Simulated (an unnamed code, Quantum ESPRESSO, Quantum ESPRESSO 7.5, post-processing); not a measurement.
**Ballistic transmission: Ru chain with one Si atom in line**

How well does the junction conduct in the ballistic limit? It is: Ru chain with one Si atom in line.

Main program and level: Quantum ESPRESSO 7.5; plane-wave DFT, PBE, GBRV ultrasoft pseudopotentials (cross-check by the unnamed code with PAW datasets).

Most raw output is cut from this account.

### 1. Starting point

The cell holds 15 atoms: 14 Ru and 1 Si. Its edges and angles: a = 7.500 Å, b = 7.500 Å, c = 33.646 Å, α = 90.0°, β = 90.0°, γ = 90.0°. Regions: left lead, 7 atoms (7 Ru); channel, 1 atom (1 Si); right lead, 7 atoms (7 Ru). Vacuum lies along a and b. The structure is stacked along c, and the current runs across the ab planes.

### 2. Self-consistent run

One periodic cell holds a stretch of lead, the junction and more lead; the atoms stay as built.

File scf.in:

```
&control
  prefix = 'scf'
  outdir = './out'
  pseudo_dir = './pseudo'
  calculation = 'scf'
  tprnfor = .true.
/
&system
  ibrav = 0
  nat = 15
  ntyp = 2
  ecutwfc = 34
  ecutrho = 170
  occupations = 'smearing'
  smearing = 'mv'
  degauss = 0.01
/
&electrons
  conv_thr = 1e-07
  mixing_beta = 0.25
  electron_maxstep = 120
  mixing_mode = 'local-TF'
/
ATOMIC_SPECIES
  Ru  101.0700  ru_pbe_v1.2.uspp.F.UPF
  Si  28.0850  si_pbe_v1.uspp.F.UPF
CELL_PARAMETERS angstrom
  7.50000000000000 0.00000000000000 0.00000000000000
  0.00000000000000 7.50000000000000 0.00000000000000
  0.00000000000000 0.00000000000000 33.64600000000000
ATOMIC_POSITIONS crystal
  Ru  0.500000000000 0.500000000000 0.000000000000
  Ru  0.500000000000 0.500000000000 0.066872733757
  Ru  0.500000000000 0.500000000000 0.133745467515
  Ru  0.500000000000 0.500000000000 0.200618201272
  Ru  0.500000000000 0.500000000000 0.267490935029
  Ru  0.500000000000 0.500000000000 0.334363668787
  Ru  0.500000000000 0.500000000000 0.401236402544
  Si  0.500000000000 0.500000000000 0.466563633121
  Ru  0.500000000000 0.500000000000 0.531890863699
  Ru  0.500000000000 0.500000000000 0.598763597456
  Ru  0.500000000000 0.500000000000 0.665636331213
  Ru  0.500000000000 0.500000000000 0.732509064971
  Ru  0.500000000000 0.500000000000 0.799381798728
  Ru  0.500000000000 0.500000000000 0.866254532485
  Ru  0.500000000000 0.500000000000 0.933127266243
K_POINTS automatic
  1 1 3 0 0 0
```

The run is started by

```sh
OMP_NUM_THREADS=1 mpirun -n 4 pw.x -nk 1 -in scf.in > scf.out
```

Hardware: 4 MPI ranks of Arm Neoverse V1, shared host.

This step gave:

* free energy: -37073.5067 eV
* Fermi energy: -2.030 eV

The run needed 47 iterations to bring the estimated error under 1e-07 Ry; the largest force on any atom, held or free, is 1.66 eV/Å.

### 3. The open system

prefixt takes both regions from one run: the lead from 0 to bdl, the scattering region from bdl to bds (units of alat). ikind = 1 puts the same lead on both sides. The program's T_tot counts both spins in a run without spin; the tables below give T per spin.

File cond.in:

```
&inputcond
  outdir = './out'
  prefixt = 'scf'
  tran_file = 'cond.dat'
  bdl = 0.6000000000
  bds = 4.4861333333
  ikind = 1
  ewind = 4.0
  epsproj = 1e-05
  nz1 = 7
  energy0 = 2.0
  denergy = -0.1
/
1
  0.00000000 0.00000000 1.00000000
41
```

The run is started by

```sh
OMP_NUM_THREADS=1 mpirun -n 4 pwcond.x -in cond.in > cond.out
```

This step gave:

```
lead channels at the Fermi level, one spin : 6
transmission at the Fermi level, one spin  : 2.652
conductance                                : 2.652 G₀
```

Per spin. Open channels against energy, zero at the Fermi level:

```
energy (eV)  open channels
      -2.00              3
      -1.80              3
      -1.60              3
      -1.40              3
      -1.20              6
      -1.00              6
      -0.90              6
      -0.70              6
      -0.50              6
      -0.30              6
      -0.10              6
       0.00              6
       0.10              6
       0.30              4
       0.50              4
       0.70              4
       0.90              4
       1.00              4
       1.20              4
       1.40              4
       1.60              4
       1.80              3
       2.00              3
```

Per spin. The transmission by energy, zero at the Fermi level:

```csv
energy (eV),transmission
-2.00,1.45
-1.80,1.54
-1.60,1.66
-1.40,1.64
-1.20,1.96
-1.00,2.10
-0.90,2.17
-0.70,2.32
-0.50,2.46
-0.30,2.55
-0.10,2.64
0.00,2.65
0.10,2.60
0.30,2.53
0.50,2.50
0.70,2.48
0.90,2.47
1.00,2.45
1.20,2.41
1.40,2.35
1.60,2.28
1.80,2.14
2.00,1.91
```

The run is unpolarised; a magnetic state was not tried, may lie lower and would change T.

At no point does T exceed the number of channels. That doesn't clear the run: at some energies its lead has fewer channels than the second code's.

### 4. The open system, with ewind = 6.0 and epsproj = 1e-07

How much does a setting matter? One run is repeated with a change.

File cond.w.in:

```
&inputcond
  outdir = './out'
  prefixt = 'scf'
  tran_file = 'cond.w.dat'
  bdl = 0.6000000000
  bds = 4.4861333333
  ikind = 1
  ewind = 6.0
  epsproj = 1e-07
  nz1 = 7
  energy0 = 2.0
  denergy = -0.1
/
1
  0.00000000 0.00000000 1.00000000
41
```

The run is started by

```sh
OMP_NUM_THREADS=1 mpirun -n 4 pwcond.x -in cond.w.in > cond.w.out
```

Beside the run it was changed from:

```
                                  quantity  this run  unchanged run  difference
 transmission at the Fermi level, one spin     2.652          2.652     -3.3e-4
lead channels at the Fermi level, one spin         6              6           0
```

Over all energies T moves by up to 0.0046, at -1.4 eV.

The physical values in this table stay within 0.05 %.

### 5. Cross-check with the unnamed code

A second code with its own PAW datasets, on the same atoms.

Level of this step: plane-wave DFT, PBE, unnamed-code PAW (unnamed code).

File input.yaml:

```yaml
crystal:
  lattice:
    - [7.5, 0.0, 0.0]
    - [0.0, 7.5, 0.0]
    - [0.0, 0.0, 33.646]
  atoms:
    - { symbol: Ru, position: [0.5, 0.5, 0.0] }
    - { symbol: Ru, position: [0.5, 0.5, 0.0668727338] }
    - { symbol: Ru, position: [0.5, 0.5, 0.1337454675] }
    - { symbol: Ru, position: [0.5, 0.5, 0.2006182013] }
    - { symbol: Ru, position: [0.5, 0.5, 0.267490935] }
    - { symbol: Ru, position: [0.5, 0.5, 0.3343636688] }
    - { symbol: Ru, position: [0.5, 0.5, 0.4012364025] }
    - { symbol: Si, position: [0.5, 0.5, 0.4665636331] }
    - { symbol: Ru, position: [0.5, 0.5, 0.5318908637] }
    - { symbol: Ru, position: [0.5, 0.5, 0.5987635975] }
    - { symbol: Ru, position: [0.5, 0.5, 0.6656363312] }
    - { symbol: Ru, position: [0.5, 0.5, 0.732509065] }
    - { symbol: Ru, position: [0.5, 0.5, 0.7993817987] }
    - { symbol: Ru, position: [0.5, 0.5, 0.8662545325] }
    - { symbol: Ru, position: [0.5, 0.5, 0.9331272662] }
kpoints:
  mp_grid: { grid: [1, 1, 4] }
hamiltonian:
  xc: pbe
scf:
  occupations: { method: fermi_dirac, width: 0.1 }
  convergence: { dr2_threshold: 1.0e-08 }
output:
  transmission:
    leads: [[0, 1]]
    e_range: [-2.0, 2.0]
    de: 0.05
    kmesh: [1, 1]
    reduced_basis: true
  write_potential: true
  write_density: true
  volumetric_format: npy
```

The run is started by

```sh
dft run input.yaml --threads 4 --pin off --max-ram 8192MiB --backend cpu --events-out ev --progress --plain --runs-dir out
```

The job ended after 51 s (4 threads; peak memory 3.5 GiB).

This step gave:

- free energy: -82879.1645 eV
- energy at zero smearing: -82878.3387 eV
- smearing term TS: 1.652 eV
- Fermi energy: -2.070 eV
- symmetry operations: 16
- transmission at the Fermi level, one spin: 2.581
- step of the lead's Hamiltonian over a period: 7.1 meV

Per spin. The transmission by energy, zero at the Fermi level:

| energy (eV) | transmission |
| --- | --- |
| -2.00 | 1.45 |
| -1.90 | 1.49 |
| -1.80 | 1.54 |
| -1.70 | 1.60 |
| -1.55 | 1.69 |
| -1.45 | 1.76 |
| -1.35 | 1.83 |
| -1.25 | 1.91 |
| -1.15 | 2.00 |
| -1.05 | 2.07 |
| -0.90 | 2.17 |
| -0.80 | 2.23 |
| -0.70 | 2.29 |
| -0.60 | 2.35 |
| -0.50 | 2.40 |
| -0.40 | 2.45 |
| -0.25 | 2.51 |
| -0.15 | 2.54 |
| -0.05 | 2.58 |
| 0.00 | 2.58 |
| 0.05 | 2.58 |
| 0.15 | 2.55 |
| 0.25 | 2.52 |
| 0.40 | 2.51 |
| 0.50 | 2.51 |
| 0.60 | 2.50 |
| 0.70 | 2.49 |
| 0.80 | 2.48 |
| 0.90 | 2.47 |
| 1.05 | 2.46 |
| 1.15 | 2.44 |
| 1.25 | 2.42 |
| 1.35 | 2.40 |
| 1.45 | 2.37 |
| 1.55 | 2.33 |
| 1.70 | 2.25 |
| 1.80 | 2.16 |
| 1.90 | 2.07 |
| 2.00 | 1.95 |

Per spin. Table of open channels by energy, zero at the Fermi level:

```csv
energy (eV),open channels
-2.00,3
-1.90,3
-1.80,3
-1.70,3
-1.55,3
-1.45,3
-1.35,3
-1.25,5
-1.15,6
-1.05,6
-0.90,6
-0.80,6
-0.70,6
-0.60,6
-0.50,6
-0.40,6
-0.25,6
-0.15,6
-0.05,6
0.00,6
0.05,6
0.15,6
0.25,4
0.40,4
0.50,4
0.60,4
0.70,4
0.80,4
0.90,4
1.05,4
1.15,4
1.25,4
1.35,4
1.45,4
1.55,4
1.70,4
1.80,3
1.90,3
2.00,3
```

The unnamed code finds T = 2.58 against pwcond's 2.65.

### 6. All levels side by side

All levels:

| step | T at the Fermi level (per spin) | conductance (G0) | r.m.s. T(E) from the first | CPU time of the step (s) | peak memory (GiB) |
| --- | --- | --- | --- | --- | --- |
| unnamed code | 2.581 | - | 0 | 187 | 3.469 |
| pwcond | 2.652 | 2.652 | 0.1042 | - | - |
| pwcond, changed setting | 2.652 | 2.652 | 0.104 | - | - |

Per spin. Transmission against energy, zero at the Fermi level:

| energy (eV) | unnamed code | pwcond | pwcond, changed setting |
| --- | --- | --- | --- |
| -2.00 | 1.45 | 1.45 | 1.45 |
| -1.90 | 1.49 | 1.49 | 1.49 |
| -1.80 | 1.54 | 1.54 | 1.54 |
| -1.70 | 1.60 | 0.977 | 0.977 |
| -1.60 | 1.66 | 1.66 | 1.66 |
| -1.50 | 1.73 | 1.73 | 1.73 |
| -1.40 | 1.80 | 1.64 | 1.65 |
| -1.20 | 1.96 | 1.96 | 1.96 |
| -1.10 | 2.03 | 2.03 | 2.03 |
| -1.00 | 2.10 | 2.10 | 2.10 |
| -0.90 | 2.17 | 2.17 | 2.17 |
| -0.80 | 2.23 | 2.25 | 2.25 |
| -0.70 | 2.29 | 2.32 | 2.32 |
| -0.60 | 2.35 | 2.39 | 2.39 |
| -0.50 | 2.40 | 2.46 | 2.46 |
| -0.40 | 2.45 | 2.51 | 2.51 |
| -0.30 | 2.49 | 2.55 | 2.55 |
| -0.20 | 2.53 | 2.57 | 2.57 |
| -0.10 | 2.56 | 2.64 | 2.64 |
| 0.00 | 2.58 | 2.65 | 2.65 |
| 0.10 | 2.57 | 2.60 | 2.60 |
| 0.20 | 2.53 | 2.54 | 2.54 |
| 0.30 | 2.52 | 2.53 | 2.53 |
| 0.40 | 2.51 | 2.51 | 2.51 |
| 0.50 | 2.51 | 2.50 | 2.50 |
| 0.60 | 2.50 | 2.49 | 2.49 |
| 0.70 | 2.49 | 2.48 | 2.48 |
| 0.80 | 2.48 | 2.48 | 2.47 |
| 0.90 | 2.47 | 2.47 | 2.47 |
| 1.00 | 2.46 | 2.45 | 2.45 |
| 1.10 | 2.45 | 2.43 | 2.43 |
| 1.20 | 2.43 | 2.41 | 2.41 |
| 1.40 | 2.39 | 2.35 | 2.35 |
| 1.50 | 2.35 | 2.32 | 2.32 |
| 1.60 | 2.31 | 2.28 | 2.28 |
| 1.70 | 2.25 | 2.22 | 2.22 |
| 1.80 | 2.16 | 2.14 | 2.14 |
| 1.90 | 2.07 | 2.05 | 2.05 |
| 2.00 | 1.95 | 1.91 | 1.91 |

### 7. Worked from the printed numbers

G = 2.65 × 77.48 µS = 205 µS a cell, a resistance of 4.87 kΩ.

### 8. Results

| Item | Value |
| --- | --- |
| conductance from T at the Fermi level, a cell (G₀ = 2e²/h) | 2.65 G₀ |
| lead channels per spin | 6.00 |
| the same conductance by the unnamed code | 2.58 G₀ |

**Reading.** The junction conducts 2.65 G₀ a cell at the Fermi level (PBE, GBRV ultrasoft). At the Fermi level the junction passes 44 % of what the leads offer. At the Fermi level pwcond and the unnamed code differ by 2.8 %, a close match. Over -2 to 2 eV, T lies between 0.98 and 2.7 per spin. pwcond's lead, cut out of the junction cell, has fewer channels than the unnamed code's near -1.7 eV, so its T is in doubt there. The geometry is as built, not relaxed, and the leads are short. The chain ran without spin polarisation; chains of d metals can be magnetic.

[Logs are printed without paths, hosts, clocks, repeated set-up lines and the standing remarks that a program may print on its own settings, such as how far it seeks lower states.]

[Hosts, paths, dates, database ids (printed as entryN), source tags and the programs' standing remarks are cut or masked in the printed files.]

[Maps of the electrostatic potential energy from the unnamed code leave out the sawtooth potential of an applied field or a dipole correction, so their vacuum need not be flat; planar profiles and work functions include it.]
